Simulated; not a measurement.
# Calculated records

## 3-layer 2H-WTe2 (2H stacking) in a perpendicular field

The cell holds 9 atoms: 6 Te and 3 W. Its edges and angles: a = 3.503 Å, b = 3.503 Å, c = 35.388 Å, α = 90.0°, β = 90.0°, γ = 120.0°. Regions: layer 1: 2H-WTe2, 3 atoms (2 Te and 1 W); layer 2: 2H-WTe2, 3 atoms (2 Te and 1 W); layer 3: 2H-WTe2, 3 atoms (2 Te and 1 W). Vacuum lies along c.

| Quantity | Value |
| --- | --- |
| method | plane-wave DFT, PBE-D3(BJ), built-in PAW (and 1 further level or step) |
| program | unnamed code |
| settings of one run | cutoff 420 eV, 18×18×1 k-mesh, Fermi-Dirac occupations, smearing width 0.02585 eV, 3 layers, stack 3-layer 2H-WTe2 (2H stacking), PAW set soft 2 |
| cost | 6 runs, 7.3 min in all on 4 threads of Intel Xeon Platinum 8375C at 2.90GHz (Ice Lake), shared host (the runs of this entry) |
| notes | The program’s warnings: xc potential rough in thin density. Semilocal functionals give gaps that are too small, and excitons are not included. Spin-orbit coupling is left out, which matters for the bands of elements this heavy. |
| gap without field | 0.862 eV |
| ionisation energy, upper face | 4.55 eV |
| electron affinity, upper face | 3.68 eV |
| equivalent conductor thickness, atoms held | 18.9 Å |

The induced dipole equals that of a perfect conductor 18.91 Å thick, while the outer atoms lie 17.39 Å apart; an out-of-plane ε follows only once a thickness t is chosen, by 1 − 1/ε = 18.91 Å / t. The gap goes from 0.86 eV to 0.72 eV at 0.3 V/Å.

[Hosts, paths, dates, database ids (printed as entryN), source tags and the programs' standing remarks are cut or masked in the printed files.]

[Maps of the electrostatic potential energy from the program leave out the sawtooth potential of an applied field or a dipole correction, so their vacuum need not be flat; planar profiles and work functions include it.]
